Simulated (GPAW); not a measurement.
# Core-hole calculation of the Cu L₃ edge in LiCuS2 (C2/m)

What does one-electron theory with a core hole give for the Cu L₃ edge of LiCuS2 (C2/m)?

Main program and level: GPAW 26.7.0; X-ray absorption from dipole matrix elements to empty bands, plane-wave PAW LDA.

## 1. Set-up

It takes space group C2/m (No. 12, monoclinic). Conventional cell: a = 7.732 Å, b = 3.421 Å, c = 6.059 Å, α = 90.00°, β = 117.54°, γ = 90.00°. Cu has 4 S at 2.24 Å nearest. Nearest to S lie 2 Cu at 2.24 Å and 3 Li at 2.56 to 2.68 Å. Nearest to Li lie 6 S at 2.56 to 2.68 Å. Farther neighbours and most contacts between anions are not listed.

## 2. The field without a hole

The ground state comes first: it tells whether the system has a gap, which decides how the excited electron is treated.

The input, scf.py:

```python
import numpy as np
from ase import Atoms
from ase.parallel import parprint, paropen
from gpaw import GPAW, PW, FermiDirac, Mixer, MixerDif, setup_paths
from gpaw.test import gen
setup_paths.insert(0, '.')
gen('Cu', name='nch2p', xcname='LDA', corehole=(2, 1, 0), write_xml=True)
from gpaw.mpi import world
world.barrier()

atoms = Atoms('CuS2Li',
    cell=[[3.866076, -1.710553, 0],
     [3.866076, 1.710553, 0],
     [-2.801074, 0, 5.372651]],
    scaled_positions=[[0.5, 0.5, 0],
     [0.126838, 0.126838, 0.265665],
     [0.873162, 0.873162, 0.734335],
     [0.5, 0.5, 0.5]],
    pbc=True)
atoms.calc = calc = GPAW(legacy_gpaw=True, mode=PW(500, force_complex_dtype=True), xc='LDA', setups={0: 'nch2p'},
    kpts={'size': (8, 8, 5), 'gamma': True}, occupations=FermiDirac(0.05),
    charge=0, mixer=Mixer(0.1, 5, 50), maxiter=150,
    convergence={'density': 0.0001, 'eigenstates': 1e-6}, txt='scf.txt')
energy = atoms.get_potential_energy() + calc.get_reference_energy()
ef = calc.get_fermi_level()
out = dict(energy=energy, fermi=ef, forces=atoms.get_forces().tolist())
parprint(f'all-electron energy {energy:.4f} eV, Fermi level {ef:.4f} eV')
ev = np.array([[calc.get_eigenvalues(k, s) for k in range(len(calc.get_ibz_k_points()))] for s in range(calc.get_number_of_spins())])
out['homo'], out['lumo'], out['counts'] = ev[ev < ef].max(), ev[ev > ef].min(), sorted(set((ev < ef).sum((0, 2)).tolist()))
out['filled'] = (ev[:, 0] < ef).sum(1).tolist()
import json
with paropen('out.json', 'w') as f:
    json.dump(out, f)
```

The run is started by

```sh
$ OMP_NUM_THREADS=1 mpirun -n 4 gpaw python scf.py
```

Numbers of over 12 decimals in the logs are rounded to 6 here.

The log of the run:

```text
Input parameters:
  convergence: {density: 0.0001,
                eigenstates: 1e-06}
  kpts: {gamma: True,
         size: (8, 8, 5)}
  maxiter: 150
  mixer: {backend: pulay,
          beta: 0.1,
          method: separate,
          nmaxold: 5,
          weight: 50}
  mode: {ecut: 500.0,
         force_complex_dtype: True,
         name: pw}
  occupations: {fixmagmom: False,
                name: fermi-dirac,
                width: 0.05}
  setups: {0: nch2p}

Initialize ...

[... PAW data sets ...]

Reference energy: -66799.873735  # eV

Spin-paired calculation

[... convergence settings ...]
Symmetries present (total): 4
  [... symmetry matrices ...]

320 k-points: 8 x 8 x 5 Monkhorst-Pack grid + [1/16,1/16,0.000000]
93 k-points in the irreducible part of the Brillouin zone
       k-points in crystal coordinates                weights
   0:     0.00000000    0.00000000    0.00000000          1/320
   1:     0.00000000    0.00000000    0.20000000          2/320
   2:     0.00000000    0.00000000    0.40000000          2/320
   3:     0.12500000   -0.12500000    0.00000000          2/320
   4:     0.12500000   -0.12500000    0.20000000          4/320
   5:     0.12500000   -0.12500000    0.40000000          4/320
   6:     0.12500000    0.00000000   -0.40000000          4/320
   7:     0.12500000    0.00000000   -0.20000000          4/320
   8:     0.12500000    0.00000000    0.00000000          4/320
   9:     0.12500000    0.00000000    0.20000000          4/320
          ...
  92:     0.50000000    0.50000000    0.40000000          2/320

Wave functions: Plane wave expansion
  Cutoff energy: 500.000 eV
  Number of coefficients (min, max): 1794, 1818
  Pulay-stress correction: 0.000000 eV/Ang^3 (de/decut=0.000000)
  Using FFTW library
  Wavefunction extrapolation:
    Improved wavefunction reuse through dual PAW basis

Occupation numbers: Fermi-Dirac:
  width: 0.0500  # eV

Eigensolver
   Davidson(niter=2)

Densities:
  Coarse grid: 24*24*32 grid
  Fine grid: 48*48*64 grid
  Total Charge: 0.000000

Density mixing:
  Method: separate
  Backend: pulay
  Linear mixing parameter: 0.1
  old densities: 5
  Width of damping distribution: 1.1
  Damping of long wavelength oscillations: 50

[... Hamiltonian set-up ...]
Number of atoms: 4
Number of atomic orbitals: 21
Number of bands in calculation: 19
Number of valence electrons: 24
Bands to converge: occupied

... initialized

Initializing position-dependent things.

Density initialized from atomic densities
Creating initial wave functions:
  19 bands from LCAO basis set

                  S
             Li

       S
                Cu

Atomic positions and initial magnetic moments

Positions:
   0 Cu     3.866076    0.000000    0.000000    ( 0.0000,  0.0000,  0.0000)
   1 S      0.236583   -0.000000    1.427325    ( 0.0000,  0.0000,  0.0000)
   2 S      4.694495   -0.000000    3.945326    ( 0.0000,  0.0000,  0.0000)
   3 Li     2.465539    0.000000    2.686326    ( 0.0000,  0.0000,  0.0000)

Unit cell:
           periodic     x           y           z      points  spacing
  1. axis:    yes    3.866076   -1.710553    0.000000    24     0.1275
  2. axis:    yes    3.866076    1.710553    0.000000    24     0.1275
  3. axis:    yes   -2.801074    0.000000    5.372651    32     0.1679

  Lengths:   4.227592   4.227592   6.058993
  Angles:  115.009426 115.009426  47.734179

Effective grid spacing dv^(1/3) = 0.1568

iter:   1   -21.628719
iter:   2   -18.462661   -0.69  -1.12
iter:   3   -18.299791   -1.39  -1.33
iter:   4   -18.210365   -2.56  -1.38
iter:   5   -18.190032   -2.79  -1.71
iter:   6   -18.189663   -3.40  -2.31
iter:   7   -18.188276c  -4.05  -2.63
iter:   8   -18.188298c  -4.58  -2.95
iter:   9   -18.188203c  -4.96  -3.04
iter:  10   -18.188203c  -6.27c -3.56
iter:  11   -18.188203c  -6.78c -3.66
iter:  12   -18.188200c  -6.31c -3.75
iter:  13   -18.188201c  -6.73c -3.99
iter:  14   -18.188201c  -8.21c -4.07c

Converged after 14 iterations.

Dipole moment: (-0.000000, 0.000000, -0.000000) |e|*Ang

Energy contributions relative to reference atoms: (reference = -66799.873735)

Kinetic:         -4.520599
Potential:       +0.351542
External:        +0.000000
XC:             -14.175316
Entropy (-ST):   -0.004351
Local:           +0.158348
SIC:             +0.000000
--------------------------
Free energy:    -18.190376
Extrapolated:   -18.188201

Showing only first 2 kpts
 Kpt  Band  Eigenvalues  Occupancy
  0    10      3.22812    1.88765
  0    11      4.25520    0.00000
  0    12      4.29905    0.00000
  0    13      7.01355    0.00000

  1    10      3.01236    1.99841
  1    11      3.54531    0.05737
  1    12      4.60757    0.00000
  1    13      7.25751    0.00000

Fermi level: 3.36919

No gap
No difference between direct/indirect transitions

Forces in eV/Ang:
  0 Cu    0.00000    0.00000    0.00000
  1 S    -0.08912    0.00000   -0.38784
  2 S     0.08912    0.00000    0.38784
  3 Li    0.00000    0.00000    0.00000
Scalar-relativistic atomic LDA calculation for Cu (Copper, Z=29)
Core hole in 2p state (2p occupation: 6.0)
600 radial gridpoints.
|------------------------------------------------|
|------------------------------------------------|
[... the atom generator's iteration count ...]

Energy contributions:
-------------------------
Kinetic:    +1675.285700
XC:           -64.895881
Potential:  -3262.312180
-------------------------
Total:      -1651.922361

state      eigenvalue         ekin         rmax
-----------------------------------------------
1s^2.0 :  -324.467727   418.664247        0.034
2s^2.0 :   -38.956231    78.634526        0.197
2p^6.0 :   -33.679353    76.825479        0.158
3s^2.0 :    -4.193271    17.288793        0.614
3p^6.0 :    -2.647366    15.189343        0.619
3d^10.0:    -0.195673     9.285239        0.600
4s^1.0 :    -0.178486     1.169252        2.257
4p^0.0 :    -0.028757     0.396770        3.504
-----------------------------------------------
(units: Bohr and Hartree)

Generating PAW setup
Kinetic energy of the core from tauc = 1596.294566
Cutoffs:
rc(s)=2.200
rc(p)=2.200
rc(d)=2.000
rc(vbar)=1.800
rc(comp)=2.000
rc(nct)=2.200

Kinetic energy of the core states: 1581.264061
Charge: 0.0
Core electrons: 18.0
Valence electrons: 11.0
Pseudo-core charge: 0.387458
Shape function alpha=2.500
Pseudo-electron charge 4.216968
state    eigenvalue         norm
--------------------------------
4s(1) :    -0.178486     1.057125
*s    :     0.821514
4p(0) :    -0.028757     1.001617
*p    :     0.971243
3d(10):    -0.195673     0.277238
*d    :     0.804327
--------------------------------

Diagonalizing with gridspacing h=0.050

state   all-electron     PAW
-------------------------------
4s:      -0.178486    -0.178572
4p:      -0.028757    -0.028678
3d:      -0.195673    -0.196155
*f:                    0.071609
-------------------------------
all-electron energy -66818.0619 eV, Fermi level 3.3692 eV
```

Wall time 17 s (4 MPI ranks of Intel Xeon Platinum 8488C (Sapphire Rapids), shared host); peak memory 0.21 GiB.

The mesh shows no gap, so the system is treated as a metal and the core electron is put at the Fermi level (neutral cell).

## 3. Spectrum without a core hole, Cu atom 1

This cheap baseline ignores the attraction of the hole: it shows the absorber's empty states as they are in the ground state. The data set with a hole of occupation 0 only carries the core orbital.

The absorber has 4 S at 2.24 Å (distorted square planar, site symmetry 2/m).

The input, xas.py:

```python
import numpy as np
from ase import Atoms
from ase.parallel import parprint, paropen
from gpaw import GPAW, PW, FermiDirac, Mixer, MixerDif, setup_paths
from gpaw.test import gen
setup_paths.insert(0, '.')
gen('Cu', name='nch2p', xcname='LDA', corehole=(2, 1, 0), write_xml=True)
from gpaw.mpi import world
world.barrier()

atoms = Atoms('CuS2Li',
    cell=[[3.866076, -1.710553, 0],
     [3.866076, 1.710553, 0],
     [-2.801074, 0, 5.372651]],
    scaled_positions=[[0.5, 0.5, 0],
     [0.126838, 0.126838, 0.265665],
     [0.873162, 0.873162, 0.734335],
     [0.5, 0.5, 0.5]],
    pbc=True)
atoms.calc = calc = GPAW(legacy_gpaw=True, mode=PW(500, force_complex_dtype=True), xc='LDA', setups={0: 'nch2p'},
    kpts={'size': (11, 11, 7), 'gamma': True}, occupations=FermiDirac(0.1),
    charge=0, mixer=Mixer(0.1, 5, 50), maxiter=150,
    convergence={'density': 0.0001, 'eigenstates': 1e-6}, txt='scf.txt')
energy = atoms.get_potential_energy() + calc.get_reference_energy()
ef = calc.get_fermi_level()
out = dict(energy=energy, fermi=ef, forces=atoms.get_forces().tolist())
parprint(f'all-electron energy {energy:.4f} eV, Fermi level {ef:.4f} eV')
ev = np.array([[calc.get_eigenvalues(k, s) for k in range(len(calc.get_ibz_k_points()))] for s in range(calc.get_number_of_spins())])
out['homo'], out['lumo'], out['counts'] = ev[ev < ef].max(), ev[ev > ef].min(), sorted(set((ev < ef).sum((0, 2)).tolist()))
out['filled'] = (ev[:, 0] < ef).sum(1).tolist()

from ase.units import Ha
from gpaw.xas import dipole_matrix_elements
nb = int(calc.get_number_of_electrons() / 2) + 46
top, nb = nb, nb + 8 + nb // 12
nscf = calc.fixed_density(kpts={'size': (7, 7, 4), 'gamma': True}, nbands=nb,
    convergence={'bands': top, 'eigenstates': 5e-3}, maxiter=60, txt='nscf.txt')
cell = atoms.cell.array
ops = [cell.T @ U.T @ np.linalg.inv(cell.T) for U in nscf.wfs.kd.symmetry.op_scc]
E = np.arange(-25, 34, 0.1)
fwhm = np.interp(E, [4, 25], [0.9, 3.5])
Y, X, zero, highest = 0, 0, 1e9, 1e9
for spin in range(nscf.get_number_of_spins()):
    wfs = nscf.wfs
    mine = wfs.bd.get_slice()  # this rank's bands
    A = dipole_matrix_elements(wfs.setups[0])
    eps = np.zeros((wfs.kd.nibzkpts, nb))
    d = np.zeros((3, A.shape[1], wfs.kd.nibzkpts, nb), complex)
    for kpt in wfs.kpt_u:
        if kpt.s == spin and 0 in kpt.P_ani:
            eps[kpt.k, mine] = kpt.eps_n * Ha
            d[:, :, kpt.k, mine] = (kpt.weight * wfs.nspins / 2) ** 0.5 * np.inner(A, kpt.P_ani[0])
    world.sum(eps)
    world.sum(d)
    T = np.einsum('amkn,bmkn->abkn', d, d.conj()).real
    T = sum(np.einsum('ai,ijkn,bj->abkn', R, T, R) for R in ops) / len(ops)
    empty = eps > ef
    zero, highest = min(zero, eps[empty].min()), min(highest, eps[:, top - 1].min())
    lines = [(eps, T, empty)] if spin == 0 else lines + [(eps, T, empty)]
for eps, T, empty in lines:
    f = np.einsum('aakn->akn', T).reshape(3, -1)
    x = eps.ravel() - zero
    w = np.interp(x, E, fwhm) / 2.35482
    g = np.exp(-0.5 * ((E[:, None] - x) / w) ** 2) / (w * (2 * np.pi) ** 0.5)
    Y = Y + (f * empty.ravel()) @ g.T
    X = X + (f * ~empty.ravel()) @ g.T
out.update(E=E.round(2).tolist(), xas=Y.tolist(), xes=X.tolist(), zero=zero, valid=highest - zero, nk=len(eps), nb=nb)
for i in range(0, len(E), 10):
    parprint(f'{E[i]:7.2f}', *(f'{v:10.3e}' for v in Y[:, i]))
import json
with paropen('out.json', 'w') as f:
    json.dump(out, f)
```

The run is started by

```sh
$ OMP_NUM_THREADS=1 mpirun -n 4 gpaw python xas.py
```

The log of the run:

```text
Input parameters:
  convergence: {density: 0.0001,
                eigenstates: 1e-06}
  kpts: {gamma: True,
         size: (11, 11, 7)}
  maxiter: 150
  mixer: {backend: pulay,
          beta: 0.1,
          method: separate,
          nmaxold: 5,
          weight: 50}
  mode: {ecut: 500.0,
         force_complex_dtype: True,
         name: pw}
  occupations: {fixmagmom: False,
                name: fermi-dirac,
[...]
*d    :     0.804327
--------------------------------

Diagonalizing with gridspacing h=0.050

state   all-electron     PAW
-------------------------------
4s:      -0.178486    -0.178572
4p:      -0.028757    -0.028678
3d:      -0.195673    -0.196155
*f:                    0.071609
-------------------------------
all-electron energy -66818.0515 eV, Fermi level 3.4178 eV
[...]
32.00  5.872e-05  6.824e-05  6.173e-05
  33.00  5.576e-05  6.810e-05  6.068e-05
[key lines of the parts left out:]
Converged after 14 iterations.
Dipole moment: (-0.000000, 0.000000, -0.000000) |e|*Ang
Free energy:    -18.191147
Fermi level: 3.41781
```

Wall time 46 s (4 MPI ranks); peak memory 0.33 GiB; 3.1 min of CPU time.

The Cu L₃ spectrum, Cu atom 1, no core hole (energy from the lowest empty level; intensity scaled to a mean of 1 over the first 20 eV; polarised curves are means over the symmetry-equivalent atoms):

| E (eV) | isotropic | ε ∥ x | ε ∥ y | ε ∥ z |
| --- | --- | --- | --- | --- |
| -2.00 | 0.00 | 0.00 | 0.00 | 0.00 |
| -1.25 | 0.00 | 0.00 | 0.00 | 0.00 |
| -0.50 | 0.22 | 0.01 | 0.32 | 0.31 |
| 0.25 | 2.93 | 0.15 | 4.40 | 4.23 |
| 1.00 | 3.86 | 0.15 | 5.80 | 5.63 |
| 1.75 | 1.75 | 0.06 | 2.63 | 2.57 |
| 2.50 | 0.12 | 0.01 | 0.17 | 0.17 |
| 3.25 | 0.11 | 0.20 | 0.10 | 0.03 |
| 4.00 | 0.66 | 1.19 | 0.62 | 0.18 |
| 4.75 | 0.94 | 1.57 | 0.77 | 0.46 |
| 5.50 | 0.96 | 1.35 | 0.70 | 0.82 |
| 6.25 | 1.05 | 1.35 | 0.82 | 0.98 |
| 7.00 | 0.98 | 1.03 | 0.95 | 0.96 |
| 7.75 | 0.94 | 1.00 | 0.95 | 0.88 |
| 8.50 | 0.93 | 1.03 | 0.96 | 0.80 |
| 9.25 | 0.93 | 0.99 | 0.93 | 0.86 |
| 10.00 | 0.92 | 0.87 | 0.91 | 0.98 |
| 10.75 | 0.92 | 0.82 | 0.94 | 1.00 |
| 11.50 | 0.88 | 0.84 | 0.92 | 0.90 |
| 12.25 | 0.88 | 0.88 | 0.90 | 0.86 |
| 13.00 | 0.87 | 0.90 | 0.87 | 0.85 |
| 13.75 | 0.80 | 0.82 | 0.80 | 0.79 |
| 14.50 | 0.71 | 0.68 | 0.71 | 0.72 |
| 15.25 | 0.66 | 0.61 | 0.68 | 0.70 |
| 16.00 | 0.68 | 0.63 | 0.70 | 0.70 |
| 16.75 | 0.70 | 0.70 | 0.72 | 0.69 |
| 17.50 | 0.72 | 0.80 | 0.69 | 0.67 |
| 18.25 | 0.74 | 0.90 | 0.64 | 0.67 |
| 19.00 | 0.75 | 0.94 | 0.61 | 0.70 |
| 19.75 | 0.74 | 0.90 | 0.59 | 0.74 |
| 20.50 | 0.72 | 0.82 | 0.61 | 0.75 |
| 21.25 | 0.71 | 0.76 | 0.64 | 0.73 |
| 22.00 | 0.71 | 0.74 | 0.69 | 0.71 |
| 22.75 | 0.74 | 0.77 | 0.74 | 0.72 |
| 23.50 | 0.79 | 0.83 | 0.78 | 0.78 |
| 24.25 | 0.86 | 0.89 | 0.83 | 0.86 |
| 25.00 | 0.93 | 0.96 | 0.86 | 0.96 |
| 25.75 | 0.97 | 1.01 | 0.89 | 1.02 |
| 26.50 | 1.00 | 1.04 | 0.91 | 1.04 |
| 27.25 | 1.00 | 1.05 | 0.92 | 1.01 |
| 28.00 | 0.98 | 1.04 | 0.93 | 0.97 |
| 28.75 | 0.96 | 1.00 | 0.95 | 0.92 |
| 29.50 | 0.93 | 0.95 | 0.96 | 0.88 |
| 30.25 | 0.90 | 0.90 | 0.95 | 0.86 |
| 31.00 | 0.87 | 0.85 | 0.93 | 0.84 |
| 31.75 | 0.84 | 0.79 | 0.91 | 0.82 |

Main maxima below 30 eV (height): 0.7 eV (4.25), 6.1 eV (1.06) and 26.8 eV (1.00). At an L edge the dipole rule selects empty d (and weakly s) states on the absorber, and the strong line at the onset measures the empty part of its d band.

The same matrix elements for filled bands give the Cu L₃ emission of Cu atom 1 (ground-state approximation; energy from the lowest empty level, largest value 1):

| E (eV) | emission |
| --- | --- |
| -24.00 | 0.00 |
| -23.25 | 0.00 |
| -22.50 | 0.00 |
| -21.75 | 0.00 |
| -21.00 | 0.00 |
| -20.25 | 0.00 |
| -19.50 | 0.00 |
| -18.75 | 0.00 |
| -18.00 | 0.00 |
| -17.25 | 0.00 |
| -16.50 | 0.00 |
| -15.75 | 0.00 |
| -15.00 | 0.00 |
| -14.25 | 0.00 |
| -13.50 | 0.00 |
| -12.75 | 0.00 |
| -12.00 | 0.01 |
| -11.25 | 0.00 |
| -10.50 | 0.00 |
| -9.75 | 0.00 |
| -9.00 | 0.00 |
| -8.25 | 0.00 |
| -7.50 | 0.00 |
| -6.75 | 0.00 |
| -6.00 | 0.04 |
| -5.25 | 0.17 |
| -4.50 | 0.30 |
| -3.75 | 0.59 |
| -3.00 | 0.99 |
| -2.25 | 0.69 |
| -1.50 | 0.24 |
| -0.75 | 0.14 |
| 0.00 | 0.02 |
| 0.75 | 0.00 |
| 1.50 | 0.00 |
| 2.25 | 0.00 |
| 3.00 | 0.00 |

Emission maxima: -2.8 eV (1.00).

## 4. Supercell without a hole, the energy reference

The photon energy needs a difference of total energies, so the cell and mesh of the coming hole run are first run without a hole.

scf.py: that of step 2 with these lines changed.

```diff
@@ -10,13 +10,21 @@
 
-atoms = Atoms('CuS2Li',
-    cell=[[3.866076, -1.710553, 0],
-     [3.866076, 1.710553, 0],
-     [-2.801074, 0, 5.372651]],
-    scaled_positions=[[0.5, 0.5, 0],
-     [0.126838, 0.126838, 0.265665],
-     [0.873162, 0.873162, 0.734335],
-     [0.5, 0.5, 0.5]],
+atoms = Atoms('Cu3S6Li3',
+    cell=[[2.801074, 0, -5.372651],
+     [3.866076, -5.131659, 0],
+     [-3.866076, -5.131659, 0]],
+    scaled_positions=[[0, 0.5, 0.5],
+     [0, 0.83333333, 0.83333333],
+     [0, 0.16666667, 0.16666667],
+     [0.734335, 0.126838, 0.873162],
+     [0.734335, 0.46017133, 0.20649533],
+     [0.734335, 0.79350467, 0.53982867],
+     [0.265665, 0.873162, 0.126838],
+     [0.265665, 0.20649533, 0.46017133],
+     [0.265665, 0.53982867, 0.79350467],
+     [0.5, 0.5, 0.5],
+     [0.5, 0.83333333, 0.83333333],
+     [0.5, 0.16666667, 0.16666667]],
     pbc=True)
 atoms.calc = calc = GPAW(legacy_gpaw=True, mode=PW(500, force_complex_dtype=True), xc='LDA', setups={0: 'nch2p'},
-    kpts={'size': (8, 8, 5), 'gamma': True}, occupations=FermiDirac(0.05),
+    kpts={'size': (4, 3, 3), 'gamma': True}, occupations=FermiDirac(0.1),
     charge=0, mixer=Mixer(0.1, 5, 50), maxiter=150,
```

The run is started by

```sh
$ OMP_NUM_THREADS=1 mpirun -n 4 gpaw python scf.py
```

The log of the run:

```text
Input parameters:
  convergence: {density: 0.0001,
                eigenstates: 1e-06}
  kpts: {gamma: True,
         size: (4, 3, 3)}
  maxiter: 150
  mixer: {backend: pulay,
          beta: 0.1,
          method: separate,
          nmaxold: 5,
          weight: 50}
  mode: {ecut: 500.0,
         force_complex_dtype: True,
         name: pw}
  occupations: {fixmagmom: False,
                name: fermi-dirac,
[...]
*s    :     0.821514
4p(0) :    -0.028757     1.001617
*p    :     0.971243
3d(10):    -0.195673     0.277238
*d    :     0.804327
--------------------------------

Diagonalizing with gridspacing h=0.050

state   all-electron     PAW
-------------------------------
4s:      -0.178486    -0.178572
4p:      -0.028757    -0.028678
3d:      -0.195673    -0.196155
*f:                    0.071609
-------------------------------
all-electron energy -200454.1441 eV, Fermi level 3.3730 eV
[key lines of the parts left out:]
Converged after 14 iterations.
Dipole moment: (-0.000000, 0.000000, 0.000000) |e|*Ang
Free energy:    -54.567965
Fermi level: 3.37302
```

It took 22 s on 4 MPI ranks; peak memory 0.29 GiB.

Reference energy: -200454.144 eV with the cores included.

(Continued in part 2 of 3.)

[Banner, clock and machine lines of the logs are left out without a mark of their own.]

[Logs are printed without paths, hosts, clocks, repeated set-up lines and the standing remarks that a program may print on its own settings, such as how far it seeks lower states.]

[Hosts, paths, dates, database ids (printed as entryN), source tags and the programs' standing remarks are cut or masked in the printed files.]

[Lists of maxima count a maximum above −3 eV only where it reaches 4 % of the highest in the window and stands out from its surroundings by 2 % of it (1.5 % where it reaches 55 %); shoulders and weaker maxima are passed over, and of the rest the first, up to two pre-edge ones and the few strongest are named.]
